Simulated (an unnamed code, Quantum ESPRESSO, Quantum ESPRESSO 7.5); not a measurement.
## Y2NF2 MXene, 1 layer: capacitance across a vacuum gap

How does the Fermi level of Y2NF2 MXene, 1 layer move as charge is added against a counter-electrode?

Program: Quantum ESPRESSO 7.5. Level of theory: plane-wave DFT, LDA, GBRV ultrasoft pseudopotentials (geometry by the unnamed code with PAW datasets; geometry under PBE). Results are calculated unless marked as measured.

## Step 1: The starting structure

The cell holds 5 atoms: 2 F, 2 Y and 1 N. Its edges and angles: a = 3.406 Å, b = 3.406 Å, c = 20.995 Å, α = 90.0°, β = 90.0°, γ = 120.0°. It derives from Y2NF2. Vacuum lies along c.

This run has no spin polarisation although its electron count is odd. A spin-polarised state was not tried and may lie lower.

## Step 2: Relaxation with the unnamed code

A relaxation in the unnamed code fixes the structure of this slab for the runs on it.

The input, input.yaml:

```yaml
crystal:
  lattice:
    - [3.40626, 0.0, 0.0]
    - [-1.70313, 2.9499076919, 0.0]
    - [0.0, 0.0, 20.9953007067]
  atoms:
    - { symbol: F, position: [0.3333333333, 0.6666666667, 0.381037648] }
    - { symbol: "Y", position: [0.6666666667, 0.3333333333, 0.4359847489] }
    - { symbol: "N", position: [0.0, 0.0, 0.5] }
    - { symbol: "Y", position: [0.3333333333, 0.6666666667, 0.5640152511] }
    - { symbol: F, position: [0.6666666667, 0.3333333333, 0.618962352] }
kpoints:
  mp_grid: { grid: [12, 12, 1] }
hamiltonian:
  xc: pbe
scf:
  occupations: { method: fermi_dirac, width: 0.05 }
  convergence: { dr2_threshold: 1.0e-08 }
efield:
  axis: 3
  dipole_correction: true
  ramp_position: 0.97
  ramp_width: 0.04
relax:
  f_tol: 0.01
  cell: { fix: [c, alpha, beta] }
output:
  write_potential: true
  write_density: true
  volumetric_format: npy
```

On the command line:

```console
dft run input.yaml --threads 4 --pin off --max-ram 8192MiB --backend cpu --events-out ev --progress --plain --runs-dir out
```

Numbers of over 12 decimals in the logs are rounded to 6 here.

What it wrote:

```text
Warning: relax.cell: scf.convergence.dr2_threshold = 1e-8 eV is looser than the 5e-10 eV advised for a relaxation that steers and ends on the stress (1e-10 eV for each atom of the cell: 5). What an SCF threshold leaves in a stress goes as its square root, and in the free energy as the threshold itself, and one threshold admits the most on a small cell: [figures from the program's tests cut] Set scf.convergence.dr2_threshold to 5e-10 eV or tighter. The threshold is an SCF's pass mark: one that does not reach it within its budget of iterations ends unconverged, or closes short of it on a stop that the run arms, and scf.convergence.dr2_threshold's page says what that costs each kind of run
Engine: dft, aarch64-unknown-linux-gnu
Pseudopotentials: kind: paw
Pseudopotential: F, paw, valence charge 7, recommended cutoff 420 eV (normal), F.paw
Pseudopotential: Y, paw, valence charge 11, recommended cutoff 420 eV (normal), Y.paw
Pseudopotential: N, paw, valence charge 5, recommended cutoff 420 eV (normal), N.paw
Functional definition: PBE
  parameter kappa = 0.804
  parameter beta = 0.066725
  exchange = pbe_x(kappa = kappa, mu = beta*pi^2/3)
  correlation = pbe_c(beta = beta)
Crystal: 5 atoms, lattice volume = 210.964 Å³
Basis set: ecut = 420 eV, 4103 PW (Γ), exchange–correlation on 48×48×288 points (8 copies of the dense FFT grid, shifted against one another)
Bands: 26, of which v1, the nominal top of the filled ones, is band 21 counted from 1 (20 counted from 0)
Symmetry: 6 space group operations
k-points: 19 of 144 (time reversal used)
Non-local potential: F, projectors of the file, l = 0: 2, l = 1: 2, l = 2: 1
Non-local potential: Y, projectors of the file, l = 0: 3, l = 1: 2, l = 2: 2, l = 3: 1
Non-local potential: N, projectors of the file, l = 0: 2, l = 1: 2, l = 2: 1
PAW form: soft (Blöchl's): semilocal exchange-correlation on the pseudo side does not see the compensation charge
PAW one-centre angular grid: F, 110 points (default); XC on 64 Gauss nodes
PAW one-centre angular grid: Y, 590 points (default); XC on 64 Gauss nodes
PAW one-centre angular grid: N, 110 points (default); XC on 64 Gauss nodes
Initial density: superposition of atomic densities (neutral atoms: chi_scale 0, normalization atom), corrected by the library's trained network
Initial wavefunctions: pseudopotential atomic-orbital guess
Functional: x = pbe(κ = 0.804, μ = 0.219515), c = pbe(β = 0.066725)
SCF iter   1: F=—  HF=-9706.389551 eV  |F-HF|=—  |Δ(HF+E_count)|=         —  Δρ=2.89e-3  dr2=2.76e-2  ethr=1.77e-3  p=-0.000 e·Å  D=-2.92e-4 V/Å  ΔV_dip=0.01 eV  dr2_dipole=5.28e-7  V_vac-E_F(+/−)=2.81/2.80 eV  ⟨swp⟩=8.3  Hψ=2622  notcnv=0
efield: sawtooth ramp at fractional position 0.9700 (set: `efield.ramp_position`, or a place that a band, a saddle search or an elastic batch's reference lends), width 0.0400; the density the first Hamiltonian is built on has a dipole p = -0.000 e·Å; the dipole correction subtracts the counter field D = -2.92e-4 V/Å, which shifts the + side's vacuum level by +0.01 eV against the − side's; the planar-averaged density in the ramp window peaks in size at 4.7e-5 e/Å³
preconditioner: auto → LDOS  [insulator: Δε(μ)=0.264 eV  Ē_g=15.424 eV  σ=0.050 eV  W_gap=0.79  n_scr=12 (ndim 8)  ℏωp=14.7 eV  f_vac=0.650  D(μ)=0.86/eV (n_scr^D=4)  ε∞_Penn≈1.9  β→1.0]
SCF iter   2: F=—  HF=-9706.393895 eV  |F-HF|=—  |Δ(HF+E_count)|=   4.34e-3  Δρ=4.07e-3  dr2=3.38e-2  ethr=6.74e-5  p=0.000 e·Å  D=4.28e-5 V/Å  ΔV_dip=-0.00 eV  dr2_dipole=2.92e-8  V_vac-E_F(+/−)=2.28/2.28 eV  ⟨swp⟩=4.1  Hψ=1364  notcnv=0  defer=11
SCF iter   3: F=—  HF=-9706.387477 eV  |F-HF|=—  |Δ(HF+E_count)|=   6.42e-3  Δρ=1.69e-3  dr2=6.80e-3  ethr=6.74e-5  p=0.000 e·Å  D=2.52e-6 V/Å  ΔV_dip=-0.00 eV  dr2_dipole=4.22e-10  V_vac-E_F(+/−)=2.35/2.35 eV  ⟨swp⟩=2.1  Hψ=778  notcnv=0  defer=11
SCF iter   4: F=—  HF=-9706.386333 eV  |F-HF|=—  |Δ(HF+E_count)|=   1.14e-3  Δρ=4.80e-4  dr2=3.69e-4  ethr=1.66e-5  p=-0.000 e·Å  D=-6.75e-6 V/Å  ΔV_dip=0.00 eV  dr2_dipole=2.01e-9  V_vac-E_F(+/−)=2.38/2.38 eV  ⟨swp⟩=2.0  Hψ=746  notcnv=0  defer=11
SCF iter   5: F=—  HF=-9706.386223 eV  |F-HF|=—  |Δ(HF+E_count)|=   1.10e-4  Δρ=8.05e-5  dr2=1.51e-5  ethr=8.99e-7  p=-0.000 e·Å  D=-1.35e-6 V/Å  ΔV_dip=0.00 eV  dr2_dipole=1.92e-10  V_vac-E_F(+/−)=2.37/2.37 eV  ⟨swp⟩=2.6  Hψ=912  notcnv=0  defer=11
SCF iter   6: F=—  HF=-9706.386269 eV  |F-HF|=—  |Δ(HF+E_count)|=   4.61e-5  Δρ=4.02e-5  dr2=2.27e-6  ethr=3.69e-8  p=0.000 e·Å  D=6.49e-7 V/Å  ΔV_dip=-0.00 eV  dr2_dipole=4.64e-12  V_vac-E_F(+/−)=2.37/2.37 eV  ⟨swp⟩=2.1  Hψ=795  notcnv=0  defer=11
SCF iter   7: F=—  HF=-9706.386250 eV  |F-HF|=—  |Δ(HF+E_count)|=   1.89e-5  Δρ=7.45e-6  dr2=1.14e-7  ethr=5.54e-9  p=0.000 e·Å  D=7.89e-7 V/Å  ΔV_dip=-0.00 eV  dr2_dipole=6.55e-15  V_vac-E_F(+/−)=2.37/2.37 eV  ⟨swp⟩=2.8  Hψ=921  notcnv=0  defer=11
SCF iter   8: F=-9706.386250 eV  HF=-9706.386250 eV  |F-HF|=1.05e-8  |Δ(HF+E_count)|=   2.36e-7  Δρ=1.60e-6  dr2=5.54e-9  ethr=2.44e-11  p=0.000 e·Å  D=7.31e-7 V/Å  ΔV_dip=-0.00 eV  dr2_dipole=7.66e-14  V_vac-E_F(+/−)=2.37/2.37 eV  ⟨swp⟩=7.9  Hψ=3746  notcnv=0
SCF 1 converged in 8 iterations: F = -9706.386250 eV  dr2 = 5.54e-9
  greatest PAW one-centre occupation: 0.993 electrons in one spin orbital (limit 2), on the Y atom at site 3 (counted from 0), in its partial waves of l = 0
relax step   1: F+E_penalty+E_count = -9706.38625045 eV  Δ(F+E_penalty+E_count) = +0.000e0 eV  max|allowed force component| = 1.050e0 eV/Å  Δτ_max = 0.0000 Å  P = +2.557 GPa  Ω = 210.964 Å³  fix = [c, alpha, beta]  reactions: c +1.875 GPa  (8 SCF iters, accepted)
Crystal: 5 atoms, lattice volume = 219.245 Å³
Basis set: ecut = 420 eV, 4277 PW (Γ), exchange–correlation on 48×48×288 points (8 copies of the dense FFT grid, shifted against one another)
Initial density: handed on by an earlier stage of this run
Initial wavefunctions: those handed on with the density
iter 1 solved again at ethr=4.76e-4 eV; its pass at ethr=3.10e-3 eV (dr2=1.95e-1 eV) is discarded
SCF iter   1: F=—  HF=-9706.593302 eV  |F-HF|=—  |Δ(HF+E_count)|=         —  Δρ=5.34e-3  dr2=2.01e-1  ethr=4.76e-4  p=0.000 e·Å  D=3.75e-7 V/Å  ΔV_dip=-0.00 eV  dr2_dipole=3.63e-11  V_vac-E_F(+/−)=2.35/2.35 eV  ⟨swp⟩=1.5  Hψ=3128  notcnv=0
[...]
SCF iter   8: F=-9706.429579 eV  HF=-9706.429579 eV  |F-HF|=3.14e-8  |Δ(HF+E_count)|=   2.42e-8  Δρ=2.24e-6  dr2=7.20e-9  ethr=2.44e-11  p=0.000 e·Å  D=1.03e-6 V/Å  ΔV_dip=-0.00 eV  dr2_dipole=1.01e-13  V_vac-E_F(+/−)=3.05/3.05 eV  ⟨swp⟩=8.0  Hψ=3758  notcnv=0
SCF 3 converged in 8 iterations: F = -9706.429579 eV  dr2 = 7.20e-9
relax step   3: F+E_penalty+E_count = -9706.42957891 eV  Δ(F+E_penalty+E_count) = +8.786e-2 eV  max|allowed force component| = 1.084e0 eV/Å  Δτ_max = 0.1004 Å  P = -1.719 GPa  Ω = 219.460 Å³  energy of the carried Pulay correction = -7.860e-3 eV  fix = [c, alpha, beta]  (8 SCF iters, rejected (line search))
[...]
relax step   4: F+E_penalty+E_count = -9706.53607104 eV  Δ(F+E_penalty+E_count) = -1.863e-2 eV  max|allowed force component| = 3.586e-2 eV/Å  Δτ_max = 0.0258 Å  P = -0.162 GPa  Ω = 218.459 Å³  energy of the carried Pulay correction = -6.951e-3 eV  fix = [c, alpha, beta]  reactions: c -0.133 GPa  (8 SCF iters, accepted)
[...]
relax step   5: F+E_penalty+E_count = -9706.53705340 eV  Δ(F+E_penalty+E_count) = -9.824e-4 eV  max|allowed force component| = 2.017e-3 eV/Å  Δτ_max = 0.0010 Å  P = -0.036 GPa  Ω = 217.844 Å³  energy of the carried Pulay correction = -6.389e-3 eV  fix = [c, alpha, beta]  reactions: c -0.058 GPa  (6 SCF iters, accepted)
[...]
relax step   6: F+E_penalty+E_count = -9706.54512676 eV  Δ(F+E_penalty+E_count) = -8.073e-3 eV  max|allowed force component| = 2.379e-3 eV/Å  Δτ_max = 0.0000 Å  P = +0.036 GPa  Ω = 217.844 Å³  fix = [c, alpha, beta]  reactions: c -0.010 GPa  stress off target by 5.89e-2 GPa on what of the cell is left free  SCF on the basis re-selected at this cell (its energy is not comparable with the rows above)  (5 SCF iters)
[...]
relax step   7: F+E_penalty+E_count = -9706.54490970 eV  Δ(F+E_penalty+E_count) = +2.171e-4 eV  max|allowed force component| = 1.476e-3 eV/Å  Δτ_max = 0.0022 Å  P = +0.004 GPa  Ω = 218.147 Å³  energy of the carried Pulay correction = -2.763e-4 eV  fix = [c, alpha, beta]  reactions: c +0.006 GPa  (5 SCF iters, accepted)
iter 1 solved again at ethr=1.24e-7 eV; its pass at ethr=3.10e-3 eV (dr2=5.08e-5 eV) is discarded
SCF iter   1: F=—  HF=-9706.545082 eV  |F-HF|=—  |Δ(HF+E_count)|=         —  Δρ=1.05e-5  dr2=4.89e-8  ethr=1.24e-7  p=0.000 e·Å  D=6.31e-7 V/Å  ΔV_dip=-0.00 eV  dr2_dipole=9.41e-14  V_vac-E_F(+/−)=3.16/3.16 eV  ⟨swp⟩=4.1  Hψ=4194  notcnv=0
efield: sawtooth ramp at fractional position 0.9700 (set: `efield.ramp_position`, or a place that a band, a saddle search or an elastic batch's reference lends), width 0.0400; the density the first Hamiltonian is built on has a dipole p = 0.000 e·Å; the dipole correction subtracts the counter field D = 6.31e-7 V/Å, which shifts the + side's vacuum level by -0.00 eV against the − side's; the planar-averaged density in the ramp window peaks in size at 3.0e-7 e/Å³
SCF iter   2: F=—  HF=-9706.545207 eV  |F-HF|=—  |Δ(HF+E_count)|=   1.25e-4  Δρ=1.05e-5  dr2=1.35e-7  ethr=1.19e-10  p=0.000 e·Å  D=4.88e-7 V/Å  ΔV_dip=-0.00 eV  dr2_dipole=1.83e-15  V_vac-E_F(+/−)=3.16/3.16 eV  ⟨swp⟩=3.3  Hψ=1119  notcnv=0
SCF iter   3: F=-9706.545207 eV  HF=-9706.545207 eV  |F-HF|=4.82e-9  |Δ(HF+E_count)|=   1.11e-8  Δρ=7.27e-7  dr2=1.62e-9  ethr=2.44e-11  p=0.000 e·Å  D=5.80e-7 V/Å  ΔV_dip=-0.00 eV  dr2_dipole=1.05e-14  V_vac-E_F(+/−)=3.16/3.16 eV  ⟨swp⟩=11.4  Hψ=3982  notcnv=0
SCF 8 converged in 3 iterations: F = -9706.545207 eV  dr2 = 1.62e-9
relax step   8: F+E_penalty+E_count = -9706.54520706 eV  Δ(F+E_penalty+E_count) = -2.974e-4 eV  max|allowed force component| = 1.476e-3 eV/Å  Δτ_max = 0.0000 Å  P = +0.005 GPa  Ω = 218.147 Å³  fix = [c, alpha, beta]  reactions: c +0.006 GPa  stress off target by 4.65e-3 GPa on what of the cell is left free  SCF on the basis re-selected at this cell (its energy is not comparable with the rows above)  (3 SCF iters)
basis re-selected at this cell: Δ(F+E_penalty+E_count) = -2.974e-4 eV, ΔP = +0.001 GPa vs the last step (what re-selecting the basis moved, of the pressure what is left beyond the Pulay correction that the steps carried, after the strain that the cell walked since its last selection, with what the two solves' SCF thresholds leave and, on support functions, any second-order correction that the steps lacked; it is no m [...]
WARN: The output density's exchange-correlation potential varies sharply where the density is thin. Do not read a vacuum level from v_tot or v_xc, or from such a field of the output density. On a cell that repeats whose density bears no net charge and no dipole along the vacuum's axis use v_es (v_loc + v_h of the components); under efield.dipole_correction with no amplitude use v_es + v_field, which holds any externa [...]
SCF converged after 3 iterations
Free energy (F): -9706.545207 eV
Harris-Foulkes:  -9706.545207 eV  (|F-HF|=4.82e-9)
Internal energy: -9706.536522 eV  (E = F + TS)
E sigma→0 (E₀):  -9706.540864 eV
Entropy (-TS):   -0.008685 eV (-1.737 meV/atom)
Fermi energy:    1.918002 eV
Dipole field:    D = 0.000001 V/Å  (p = 0.000001 e·Å, saw-weighted, corrected)
Work function:   Φ+ = 3.1641 eV   Φ− = 3.1641 eV
Levels:          The Fermi level and band energies are counted from a zero that moves with the ramp; work functions are not
--- Per-component energies (eV) ---
  E_band       = -614.670694
  E_kinetic    = 1159.067911
  E_local      = -27054.410372  (includes V_loc(G=0)·N_el)
  E_nonlocal   = 291.413985
  E_hartree    = 12965.463441
  E_xc         = -570.576890
  E_vxc        = -684.706757  (∫ρ·V_xc dr)
  E_paw        = -6178.486036  (= ΣΔE_a)
  E_vpaw       = -256.963380  (= ΣTr[D̂ρ^β])
  E_aug_tail   = 0.004249  (compensation charges beyond the density's cutoff)
  E_efield     = 0.000000  (sawtooth field / dipole correction)
  E_vefield    = -0.000006  (∫n·V_field dr)
  E_ewald      = 9680.987190
  E_smearing   = -0.008685  (= −TS)
  E_closure    = 0.000000  (closes the sum)
  Σ components = -9706.545207   (vs F -9706.545207, Δ=0.00e0)
--- Forces (eV/Å), atoms counted from 1 ---
  atom   1  F      0.00000000    -0.00000000    -0.00147556
  atom   2  Y     -0.00000000     0.00000000    -0.00077108
  atom   3  N     -0.00000000    -0.00000000     0.00000015
  atom   4  Y      0.00000000    -0.00000000     0.00077116
  atom   5  F      0.00000000     0.00000000     0.00147521
  max |Σ_I F_I| component: 1.30e-7 eV/Å
--- Stress (GPa, compression-positive) ---
        0.004652       0.000000       0.000000
        0.000000       0.004652      -0.000000
        0.000000      -0.000000       0.005881
  P = ⅓ Tr σ = 0.0051 GPa (0.051 kbar)
--- Band table (eV; the first three rows and the last of 19) ---
  k-point 0: bands = [... 17 lower, -2.5446, -1.6458, -1.6458, 3.0139, 3.3062, 3.3062, 3.3674, 3.6865, ... 1 higher]
  k-point 1: bands = [... 17 lower, -2.4832, -1.7803, -1.6605, 2.9752, 3.2150, 3.3975, 3.4398, 3.8302, ... 1 higher]
  k-point 2: bands = [... 17 lower, -2.3488, -2.0618, -1.6910, 2.3972, 3.4197, 3.7760, 3.8250, 4.0713, ... 1 higher]
  k-point 18: bands = [... 17 lower, -2.3835, -2.3835, -1.9574, 3.2217, 3.6457, 3.6457, 4.7897, 5.8561, ... 1 higher]
--- Relaxed structure (6 steps of the walk, 5 accepted, 2 SCFs on fresh bases) ---
  F+E_penalty+E_count = -9706.54520706 eV   max|allowed force component| = 1.476e-3 eV/Å   (the final SCF, on the basis selected at the relaxed cell)
  cell:  # Å, volume = 218.1473 Å³
    - [3.463766, 0.0, 0]
    - [-1.731883, 2.999710, 0]
    - [0, 0, 20.9953007067]
  atoms:
    - { symbol: F, position: [0.333333, 0.666667, 0.377088] }
    - { symbol: Y, position: [0.666667, 0.333333, 0.436623] }
    - { symbol: N, position: [0, 0, 0.500000] }
    - { symbol: Y, position: [0.333333, 0.666667, 0.563377] }
    - { symbol: F, position: [0.666667, 0.333333, 0.622912] }
```

Run time: 22 s. Hardware: 4 threads of Arm Neoverse V1, shared host; peak memory 0.53 GiB; 79 s of CPU time.

Relaxation path:

```tsv
step	energy less that of the first step (eV)	largest force component (eV/Å)	pressure (GPa)	volume (Å³)
1	0.0000	1.0498	2.56	210.96
2	-0.1312	0.6403	-0.16	219.25
3	-0.0433	1.0842	-1.72	219.46
4	-0.1498	0.0359	-0.16	218.46
5	-0.1508	0.0020	-0.04	217.84
6*	-0.1589	0.0024	0.04	217.84
7	-0.1587	0.0015	0.00	218.15
8*	-0.1590	0.0015	0.01	218.15
```

Relaxation steps marked * repeat the geometry before them on a plane-wave basis chosen anew for their cell, so energy and pressure can jump there. Relaxation step 3 was tried and not accepted.

Forces are held to the 6 operations that the run works with; a distortion that breaks them can't arise in this run.

```tsv
cell as run	before	after	change
a (Å)	3.406	3.464	+1.7 %
b (Å)	3.406	3.464	+1.7 %
```

The atoms that moved most (Å, along periodic axes as changes of fractional coordinates times the final cell, across vacuum about the mean position):

```tsv
atom	dx	dy	dz	length
F5	0.000	0.000	0.083	0.083
F1	0.000	0.000	-0.083	0.083
Y4	0.000	0.000	-0.013	0.013
Y2	0.000	0.000	0.013	0.013
```

Final coordinates:

```xyz
5
Lattice="3.4638 0.0000 0.0000 -1.7319 2.9997 0.0000 0.0000 0.0000 20.9953" Properties=species:S:1:pos:R:3
F     0.0000    1.9998    7.9171
Y     1.7319    0.9999    9.1670
N     0.0000    0.0000   10.4977
Y     0.0000    1.9998   11.8283
F     1.7319    0.9999   13.0782
```

This step gave:

- free energy: -9706.5452 eV
- energy at zero smearing: -9706.5409 eV
- smearing term TS: 0.008685 eV
- Fermi energy: 1.918 eV
- symmetry operations: 6
- work function of the upper face: 3.164 eV
- work function of the lower face: 3.164 eV
- dipole along the normal: 8.58e-7 e·Å

(Continued in part 2 of 5.)

[Logs are printed without paths, hosts, clocks, repeated set-up lines and the standing remarks that a program may print on its own settings, such as how far it seeks lower states.]

[Hosts, paths, dates, database ids (printed as entryN), source tags and the programs' standing remarks are cut or masked in the printed files.]

[Maps of the electrostatic potential energy from the unnamed code leave out the sawtooth potential of an applied field or a dipole correction, so their vacuum need not be flat; planar profiles and work functions include it.]
